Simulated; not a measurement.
## AlN(11-20)/C(110) interface (80 atoms): a reference run and its variants

The cell holds 80 atoms: 16 Al, 16 N and 48 C. Its edges and angles: a = 10.741 Å, b = 5.013 Å, c = 22.270 Å, α = 90.0°, β = 90.0°, γ = 90.0°. It derives from AlN and C. Wurtzite AlN(11-20), 4 repeat layers, 2 surface cells, strained -0.37 and +0.63 %; diamond-structure C(110), 4 layers, 6 cells, +0.37 and -0.62 %; outer planes 1.82 Å apart, 12 Å of vacuum above; not relaxed, displaced by a Gaussian of 0.02 Å. Regions: AlN, 32 atoms (16 Al and 16 N); C, 48 atoms (48 C). Vacuum lies along c.

Geometry: as built.

Reference run: Kohn-Sham DFT, PBE, PAW (set soft_2), plane waves, cutoff 420 eV, k-mesh 1×3×1, gaussian smearing of 0.025 eV.

* r.m.s. force component: 1.575 eV/Å
* spacing of highest filled and lowest empty level: 0.046 eV
* SCF cycles: 17
* time: 48 s on 4 threads of Arm Neoverse V2, shared host

Q: Estimate how much each variant changes the results, and its time and memory.
- cutoff 350 eV
- k-mesh 2×4×1
- cutoff 500 eV
- Γ point alone

Differences are against the plane-wave reference (Kohn-Sham DFT, PBE, PAW (set soft_2), plane waves), whose r.m.s. force component is 1.58 eV/Å. Energies are set beside the reference only for runs with its functional, potentials and electron count. Times are for 4 threads of Arm Neoverse V2, shared host. The reference's time includes ELF and grids, which some other runs skip.

```tsv
run	Δ force, r.m.s. (meV/Å)	share of r.m.s. force (%)	Δ energy (meV/atom)	cycles	time	host memory (GiB)
reference	-	-	-	17	48 s	2.5
cutoff 350 eV	9.88	0.627	28.9	16	32 s	2.0
k-mesh 2×4×1	79.0	5.01	-0.742	22	2 min	4.4
cutoff 500 eV	0.867	0.055	-2.86	16	51 s	3.1
Γ point alone	256	16.3	150	22	14 s	1.2
```

Among numerical settings the force difference runs from 0.87 meV/Å (cutoff 500 eV) to 256 meV/Å (Γ point alone). The tighter setting k-mesh 2×4×1 moves forces by 5.0 %, so the reference isn't converged in that respect. The cell is under 6 Å thick along one periodic direction, so every atom has periodic images of itself close by, which move with it and show among its neighbours and in g(r). The slab bears a dipole and has periodic images along its normal, so a spurious field crosses the vacuum. The main run has no spin polarisation, so any moments at edges, vacancies or dangling bonds can't form in it.

[Logs are printed without paths, hosts, clocks, repeated set-up lines and the standing remarks that a program may print on its own settings, such as how far it seeks lower states.]

[Hosts, paths, dates, database ids (printed as entryN), source tags and the programs' standing remarks are cut or masked in the printed files.]
